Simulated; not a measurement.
## Changed inputs in constrained RPA: VS2 (1T sheet)

Wanted: the sensitivity and cost of U and J for VS2 (1T sheet).

Method: constrained RPA on LDA, plane waves, PAW.

### Step 1. The structure

The cell holds 3 atoms: 1 V and 2 S. Cell: a = 3.098 Å, b = 3.098 Å, c = 29.382 Å, α = 90.0°, β = 90.0°, γ = 120.0°. Vacuum lies along c.

The structure was relaxed with LDA. The structure was generated from a model, not taken from a measurement. The runs that relaxed it are not among those shown. The program's search for lower electronic states was switched off, so nothing shows that the state found is the lowest. The default PAW set here is soft_2. Its files were made with PBE. The Coulomb interaction is cut off across the vacuum.

### Step 2. Base: V t2g + anion p, bands v7 to c2, 6×6×1 mesh, medium accuracy

Constrained RPA screens the interaction with every transition except those inside the target bands, which a later many-body model would treat itself.

input.yaml reads:

```yaml
crystal:
  lattice:
    - [0.0, 2.19068703, 2.19068703]
    - [2.19068703, -2.19068703, 0.0]
    - [16.96351674, 16.96351674, -16.96351674]
  atoms:
    - { symbol: V, position: [0.0, 0.0, 0.3197713847] }
    - { symbol: S, position: [0.3333333333, 0.6666666667, 0.3693915421] }
    - { symbol: S, position: [0.6666666667, 0.3333333333, 0.2701512273] }
  periodic: [true, true, false]
kpoints:
  mp_grid: { grid: [12, 12, 1] }
hamiltonian:
  xc: lda
scf:
  occupations: { method: gaussian, width: 0.08 }
  n_extra_bands: 19
  max_iter: 150
  lower_state_search: "off"
output:
  crpa:
    kmesh: [6, 6, 1]
    target_bands: [v7, c2]
    projections:
      - { species: V, l: d, shell: 3, orbitals: [dxz, dyz, dxy] }
      - { species: S, l: p, shell: 3 }
  local_orbitals:
    kmesh: [12, 12, 1]
    orbitals:
      - { species: V, l: d, shell: 3, orbitals: [dxz, dyz, dxy] }
      - { species: S, l: p, shell: 3 }
    window: { bands: [v7, c2] }
    seedname: lo
```

On the command line:

```sh
$ dft run input.yaml --threads 8 --pin off --max-ram 14745MiB --backend cpu --events-out ev --progress --plain --runs-dir out
```

Numbers of over 12 decimals in the logs are rounded to 6 here.

What it wrote:

```text
scf.n_extra_bands = 19 over 13 filled bands (N_el = 25.0): the run solves 32 bands
Engine: dft, aarch64-unknown-linux-gnu
Pseudopotentials: kind: paw
Pseudopotential: V, paw, valence charge 13, recommended cutoff 420 eV (normal), V.paw
Pseudopotential: S, paw, valence charge 6, recommended cutoff 420 eV (normal), S.paw
Functional definition: SPW92
  exchange = slater_x
  correlation = pw_c
Crystal: 3 atoms, lattice volume = 244.229 Å³
Basis set: ecut = 420 eV, 4755 PW (Γ)
Bands: 32, of which v1, the nominal top of the filled ones, is band 13 counted from 1 (12 counted from 0)
Symmetry: 12 space group operations
Space group: P-3m1 (ITA 164), of the structure as read, at distance tolerance 6.3e-5 Å
k-points: 19 of 144
Non-local potential: V, projectors of the file, l = 0: 3, l = 1: 2, l = 2: 3, l = 3: 1
Non-local potential: S, projectors of the file, l = 0: 2, l = 1: 2, l = 2: 2
PAW form: soft (Blöchl's): semilocal exchange-correlation on the pseudo side does not see the compensation charge
PAW frozen core: V, regenerated for the run's functional, and the local potential with it (the file was generated under x = pbe(κ = 0.804, μ = 0.219515), c = pbe(β = 0.066725))
PAW frozen core: S, regenerated for the run's functional, and the local potential with it (the file was generated under x = pbe(κ = 0.804, μ = 0.219515), c = pbe(β = 0.066725))
PAW one-centre angular grid: V, 590 points (default); XC on 64 Gauss nodes
PAW one-centre angular grid: S, 110 points (default); XC on 64 Gauss nodes
Initial density: superposition of atomic densities (neutral atoms: chi_scale 0, normalization atom), corrected by the library's trained network
Initial wavefunctions: pseudopotential atomic-orbital guess
Functional: x = slater, c = lda
SCF iter   1: F=—  HF=-4602.274006 eV  |F-HF|=—  |Δ(HF+E_count)|=         —  Δρ=5.63e-3  dr2=1.35e-1  ethr=1.77e-3  ⟨swp⟩=12.2  Hψ=5196  notcnv=0  defer=135
preconditioner: auto → LDOS  [metal: Δε(μ)=0.070 eV  Ē_g=13.528 eV  σ=0.080 eV  W_gap=0.45  n_scr=16 (ndim 8)  ℏωp=9.8 eV  f_vac=0.766  D(μ)=2.32/eV (n_scr^D=12)  β→1.0]
SCF iter   2: F=—  HF=-4602.265298 eV  |F-HF|=—  |Δ(HF+E_count)|=   8.71e-3  Δρ=3.50e-3  dr2=3.21e-2  ethr=5.38e-4  ⟨swp⟩=2.2  Hψ=851  notcnv=0  defer=285
SCF iter   3: F=—  HF=-4602.261796 eV  |F-HF|=—  |Δ(HF+E_count)|=   3.50e-3  Δρ=1.53e-3  dr2=7.85e-3  ethr=1.29e-4  ⟨swp⟩=2.9  Hψ=630  notcnv=0  defer=285
SCF iter   4: F=—  HF=-4602.260996 eV  |F-HF|=—  |Δ(HF+E_count)|=   8.00e-4  Δρ=3.86e-4  dr2=6.99e-4  ethr=3.14e-5  ⟨swp⟩=2.3  Hψ=489  notcnv=0  defer=285
SCF iter   5: F=—  HF=-4602.261013 eV  |F-HF|=—  |Δ(HF+E_count)|=   1.67e-5  Δρ=5.06e-5  dr2=2.57e-5  ethr=2.80e-6  ⟨swp⟩=2.3  Hψ=498  notcnv=0  defer=285
[...]
cRPA screening: q 28/36 (q-point 15)
cRPA screening: q 30/36 (q-point 16)
cRPA screening: q 34/36 (q-point 17)
cRPA screening: q 36/36 (q-point 22)
SCF converged after 7 iterations
Free energy (F): -4602.261026 eV
Harris-Foulkes:  -4602.261026 eV  (|F-HF|=7.27e-8)
Internal energy: -4602.253634 eV  (E = F + TS)
E sigma→0 (E₀):  -4602.257330 eV
Entropy (-TS):   -0.007392 eV (-2.464 meV/atom)
Fermi energy:    -5.699608 eV
--- Per-component energies (eV) ---
  E_band       = -591.477909
  E_kinetic    = 553.543979
  E_local      = -42572.530745  (includes V_loc(G=0)·N_el)
  E_nonlocal   = 16.951648
  E_hartree    = 20980.657380
  E_xc         = -323.253591
  E_vxc        = -342.156456  (∫ρ·V_xc dr)
  E_paw        = -2198.581262  (= ΣΔE_a)
  E_vpaw       = -208.580373  (= ΣTr[D̂ρ^β])
  E_aug_tail   = 0.000244  (compensation charges beyond the density's cutoff)
  E_ewald      = 18940.306168
  E_core_change = 0.652545  (= ΣΔE_core)
  E_smearing   = -0.007392  (= −TS)
  E_closure    = 0.000000  (closes the sum)
  Σ components = -4602.261026   (vs F -4602.261026, Δ=0.00e0)
--- Band table (eV; the first three rows and the last of 19) ---
  k-point 0: bands = [... 9 lower, -7.9461, -5.7600, -5.7600, -5.5839, -4.9252, -4.9252, -1.9355, -1.9355, ... 15 higher]
  k-point 1: bands = [... 9 lower, -7.5571, -6.3334, -6.0869, -5.6533, -4.7779, -4.6551, -2.3419, -2.0315, ... 15 higher]
  k-point 2: bands = [... 9 lower, -7.6923, -7.1571, -6.5528, -5.7849, -4.5898, -4.3625, -2.9507, -2.1901, ... 15 higher]
  k-point 18: bands = [... 9 lower, -9.1947, -8.6233, -8.6233, -4.6067, -4.5486, -4.5486, -2.6501, -2.6501, ... 15 higher]
  the weakly bound empty levels are not read free of the cell's end (no_gap_told)
--- cRPA (band scheme, projected local orbitals): target bands 7..15 (1-based), 9 Wannier function(s), 6×6×1 mesh, 30 bands' worth read of 35 solved, ecut_chi 136.0 eV, v(q+G=0) probe_charge, pair densities all_electron ---
  χ-basis size per q: N_G = 817..903
  window electrons = 13.0000, filled by tetrahedron_uncorrected; constrained ε̄⁻¹(q = 0, 0) head = 0.669240; min gauge Gram eig = 0.3595
  Kanamori averages over each shell's own Wannier functions (sites counted from 0, functions from 1):
  Each shell's averages of U are screened by what lies outside the whole window alone: parameters of one model of all the shells.
    Site 0, 3D, 3 of 5 d orbitals (Wannier functions 1, 2, 3; wannier90's mr 2, 3, 5):
      screened: U = 5.0468 eV, U' = 4.0590 eV, J = 0.4860 eV
      screened, to within: U = 1.8e-2 eV, U' = 1.8e-2 eV, J = 8.1e-4 eV
      bare: V = 17.3036 eV, V' = 16.0364 eV, J = 0.6226 eV
    Site 1, 3P, 3 of 3 p orbitals (Wannier functions 4, 5, 6; wannier90's mr 1, 2, 3):
      screened: U = 4.5862 eV, U' = 3.6848 eV, J = 0.3651 eV
      screened, to within: U = 8.5e-3 eV, U' = 8.5e-3 eV, J = 7.5e-4 eV
      bare: V = 11.7930 eV, V' = 10.2381 eV, J = 0.5831 eV
    Site 2, 3P, 3 of 3 p orbitals (Wannier functions 7, 8, 9; wannier90's mr 1, 2, 3):
      screened: U = 4.5862 eV, U' = 3.6848 eV, J = 0.3651 eV
      screened, to within: U = 8.5e-3 eV, U' = 8.5e-3 eV, J = 7.5e-4 eV
      bare: V = 11.7930 eV, V' = 10.2381 eV, J = 0.5831 eV
  Hermiticity witness max|P − P†| over intra, direct and exchange elements: 1.24e-14 eV (screened), 8.90e-16 eV (bare)
  Reality witness max|Im| over intra, direct and exchange elements: 2.22e-12 eV (screened), 4.48e-12 eV (bare)
```

Wall time 80 s (8 threads of Arm Neoverse V2, shared host); peak memory 2.3 GiB.

Numbers from this step:

* U: 5.047 eV
* U prime (inter-orbital): 4.059 eV
* J: 0.4860 eV
* bare V: 17.30 eV
* bare J: 0.6226 eV
* stated bound on U: 0.01799 eV
* U over bare V: 0.2917
* electrons in the window: 13.00
* head of the constrained inverse dielectric matrix: 0.6692
* least eigenvalue of the projection's overlap: 0.3595
* target functions: 9
* bands in the sums: 30
* r.m.s. miss of the model bands: 0.001429 eV
* width of the target bands: 8.192 eV
* weight of the projected orbitals in the window: 0.9549

On the V t2g shell, screening brings the on-site interaction from 17.3 eV down to U = 5.05 eV.

### Step 3. Changed: 9×9×1 mesh

input.yaml: that of step 2 with these lines changed.

```diff
@@ -21,3 +21,3 @@
   crpa:
-    kmesh: [6, 6, 1]
+    kmesh: [9, 9, 1]
     target_bands: [v7, c2]
@@ -26,8 +26 @@
       - { species: S, l: p, shell: 3 }
-  local_orbitals:
-    kmesh: [12, 12, 1]
-    orbitals:
-      - { species: V, l: d, shell: 3, orbitals: [dxz, dyz, dxy] }
-      - { species: S, l: p, shell: 3 }
-    window: { bands: [v7, c2] }
-    seedname: lo
```

What it wrote:

```text
[...]
Crystal: 3 atoms, lattice volume = 244.229 Å³
Basis set: ecut = 420 eV, 4755 PW (Γ)
Bands: 32, of which v1, the nominal top of the filled ones, is band 13 counted from 1 (12 counted from 0)
Symmetry: 12 space group operations
[...]
k-points: 19 of 144
[...]
SCF iter   1: F=—  HF=-4602.274006 eV  |F-HF|=—  |Δ(HF+E_count)|=         —  Δρ=5.63e-3  dr2=1.35e-1  ethr=1.77e-3  ⟨swp⟩=12.2  Hψ=5196  notcnv=0  defer=135
[...]
SCF iter   7: F=-4602.261026 eV  HF=-4602.261026 eV  |F-HF|=7.27e-8  |Δ(HF+E_count)|=   7.59e-7  Δρ=3.68e-6  dr2=2.76e-8  ethr=4.00e-10  ⟨swp⟩=18.3  Hψ=5960  notcnv=0
SCF 1 converged in 7 iterations: F = -4602.261026 eV  dr2 = 2.76e-8
[...]
NSCF: frozen V_eff on 12 k-points
[...]
cRPA screening: q 1/81
cRPA screening: q 2/81
cRPA screening: q 6/81 (q-point 3)
cRPA screening: q 10/81 (q-point 4)
cRPA screening: q 14/81 (q-point 5)
[...]
k-point 18: bands = [... 9 lower, -9.1947, -8.6233, -8.6233, -4.6067, -4.5486, -4.5486, -2.6501, -2.6501, ... 15 higher]
  the weakly bound empty levels are not read free of the cell's end (no_gap_told)
[...]
χ-basis size per q: N_G = 817..903
[...]
Site 0, 3D, 3 of 5 d orbitals (Wannier functions 1, 2, 3; wannier90's mr 2, 3, 5):
      screened: U = 5.0700 eV, U' = 4.0808 eV, J = 0.4869 eV
      screened, to within: U = 1.9e-2 eV, U' = 1.9e-2 eV, J = 7.9e-4 eV
      bare: V = 17.3114 eV, V' = 16.0428 eV, J = 0.6232 eV
    Site 1, 3P, 3 of 3 p orbitals (Wannier functions 4, 5, 6; wannier90's mr 1, 2, 3):
      screened: U = 4.5928 eV, U' = 3.6922 eV, J = 0.3648 eV
      screened, to within: U = 8.2e-3 eV, U' = 8.2e-3 eV, J = 7.1e-4 eV
      bare: V = 11.7753 eV, V' = 10.2210 eV, J = 0.5828 eV
    Site 2, 3P, 3 of 3 p orbitals (Wannier functions 7, 8, 9; wannier90's mr 1, 2, 3):
      screened: U = 4.5928 eV, U' = 3.6922 eV, J = 0.3648 eV
      screened, to within: U = 8.2e-3 eV, U' = 8.2e-3 eV, J = 7.1e-4 eV
      bare: V = 11.7753 eV, V' = 10.2210 eV, J = 0.5828 eV
[...]
[key lines of the parts left out:]
SCF converged after 7 iterations
Free energy (F): -4602.261026 eV
Fermi energy:    -5.699608 eV
```

The job ended after 5.4 min (8 threads; peak memory 2.5 GiB; 42 min of CPU time).

Numbers from this step:

```
U                                                 : 5.070 eV
U prime (inter-orbital)                           : 4.081 eV
J                                                 : 0.4869 eV
bare V                                            : 17.31 eV
bare J                                            : 0.6232 eV
stated bound on U                                 : 0.01817 eV
U over bare V                                     : 0.2929
electrons in the window                           : 13.00
head of the constrained inverse dielectric matrix : 0.6952
least eigenvalue of the projection's overlap      : 0.3595
target functions                                  : 9
bands in the sums                                 : 30
width of the target bands                         : 8.192 eV
weight of the projected orbitals in the window    : 0.9549
```

On the V t2g shell, screening brings the on-site interaction from 17.3 eV down to U = 5.07 eV.

### Step 4. Changed: accuracy low

input.yaml: that of step 3 with these lines changed.

```diff
@@ -21,3 +21,3 @@
   crpa:
-    kmesh: [9, 9, 1]
+    kmesh: [6, 6, 1]
     target_bands: [v7, c2]
@@ -26 +26,2 @@
       - { species: S, l: p, shell: 3 }
+    accuracy: low
```

What it wrote:

```text
[...]
Crystal: 3 atoms, lattice volume = 244.229 Å³
Basis set: ecut = 420 eV, 4755 PW (Γ)
Bands: 32, of which v1, the nominal top of the filled ones, is band 13 counted from 1 (12 counted from 0)
Symmetry: 12 space group operations
[...]
k-points: 19 of 144
[...]
screened: U = 4.5776 eV, U' = 3.6776 eV, J = 0.3647 eV
      screened, to within: U = 7.9e-2 eV, U' = 7.9e-2 eV, J = 5.6e-3 eV
      bare: V = 11.7930 eV, V' = 10.2381 eV, J = 0.5831 eV
    Site 2, 3P, 3 of 3 p orbitals (Wannier functions 7, 8, 9; wannier90's mr 1, 2, 3):
      screened: U = 4.5776 eV, U' = 3.6776 eV, J = 0.3647 eV
      screened, to within: U = 7.9e-2 eV, U' = 7.9e-2 eV, J = 5.6e-3 eV
      bare: V = 11.7930 eV, V' = 10.2381 eV, J = 0.5831 eV
[...]
[key lines of the parts left out:]
SCF converged after 7 iterations
Free energy (F): -4602.261026 eV
Fermi energy:    -5.699608 eV
```

The job ended after 68 s (8 threads; peak memory 2.3 GiB).

This step gave:

- U: 5.024 eV
- U prime (inter-orbital): 4.039 eV
- J: 0.4847 eV
- bare V: 17.30 eV
- bare J: 0.6226 eV
- stated bound on U: 0.1040 eV
- U over bare V: 0.2904
- electrons in the window: 13.00
- head of the constrained inverse dielectric matrix: 0.6692
- least eigenvalue of the projection's overlap: 0.3595
- target functions: 9
- bands in the sums: 30
- width of the target bands: 8.192 eV
- weight of the projected orbitals in the window: 0.9549

On the V t2g shell, screening brings the on-site interaction from 17.3 eV down to U = 5.02 eV.

### Step 5. Changed: smooth pair densities

input.yaml: that of step 4 with these lines changed.

```diff
@@ -26,2 +26,2 @@
       - { species: S, l: p, shell: 3 }
-    accuracy: low
+    pair_densities: pseudo
```

What it wrote:

```text
[...]
Crystal: 3 atoms, lattice volume = 244.229 Å³
Basis set: ecut = 420 eV, 4755 PW (Γ)
Bands: 32, of which v1, the nominal top of the filled ones, is band 13 counted from 1 (12 counted from 0)
Symmetry: 12 space group operations
[...]
k-points: 19 of 144
[...]
screened, sum over states alone: U = 5.0695 eV, U' = 3.9275 eV, J = 0.4657 eV
      bare: V = 11.7930 eV, V' = 10.2381 eV, J = 0.5831 eV
    Site 2, 3P, 3 of 3 p orbitals (Wannier functions 7, 8, 9; wannier90's mr 1, 2, 3):
      screened: U = 4.5935 eV, U' = 3.6864 eV, J = 0.3680 eV
      screened, to within: U = 3.2e-3 eV, U' = 3.2e-3 eV, J = 2.5e-4 eV
      screened, sum over states alone: U = 5.0695 eV, U' = 3.9275 eV, J = 0.4657 eV
      bare: V = 11.7930 eV, V' = 10.2381 eV, J = 0.5831 eV
[...]
[key lines of the parts left out:]
SCF converged after 7 iterations
Free energy (F): -4602.261026 eV
Fermi energy:    -5.699608 eV
```

Wall time 93 s (8 threads); peak memory 2.2 GiB.

Numbers from this step:

| Item | Value |
| --- | --- |
| U | 5.076 eV |
| U prime (inter-orbital) | 4.058 eV |
| J | 0.5014 eV |
| bare V | 17.30 eV |
| bare J | 0.6226 eV |
| stated bound on U | 0.01072 eV |
| U over bare V | 0.2934 |
| electrons in the window | 13.00 |
| head of the constrained inverse dielectric matrix | 0.6694 |
| least eigenvalue of the projection's overlap | 0.3595 |
| target functions | 9 |
| bands in the sums | 30 |
| width of the target bands | 8.192 eV |
| weight of the projected orbitals in the window | 0.9549 |

On the V t2g shell, screening brings the on-site interaction from 17.3 eV down to U = 5.08 eV.

### Step 6. Changed: orbitals of another atom

input.yaml: that of step 5 with these lines changed.

```diff
@@ -23,5 +23,2 @@
     target_bands: [v7, c2]
-    projections:
-      - { species: V, l: d, shell: 3, orbitals: [dxz, dyz, dxy] }
-      - { species: S, l: p, shell: 3 }
-    pair_densities: pseudo
+    projections: [{ species: S, l: p }]
```

What it wrote:

```text
Error: invalid value for `output.crpa.projections`: 6 orbital(s) selected but the target window spans 9 band(s); name one orbital per band of it
```

Wall time 0.08 s (8 threads); peak memory 0.083 GiB.

The input was rejected at the start.

The program's message: “Error: invalid value for `output.crpa.projections`: 6 orbital(s) selected but the target window spans 9 band(s); name one orbital per band of it”

The fault put into this input: trial orbitals that do not match the target bands.

(Part 1 of 2 ends here.)

[Paths, hosts, dates, memory and timing lines, banners, echoed tables and standing remarks are left out of the program output.]

[Logs are printed without paths, hosts, clocks, repeated set-up lines and the standing remarks that a program may print on its own settings, such as how far it seeks lower states.]

[Runs of the session that timed out or met a known fault of the program may be left out.]

[Hosts, paths, dates, database ids (printed as entryN), source tags and the programs' standing remarks are cut or masked in the printed files.]
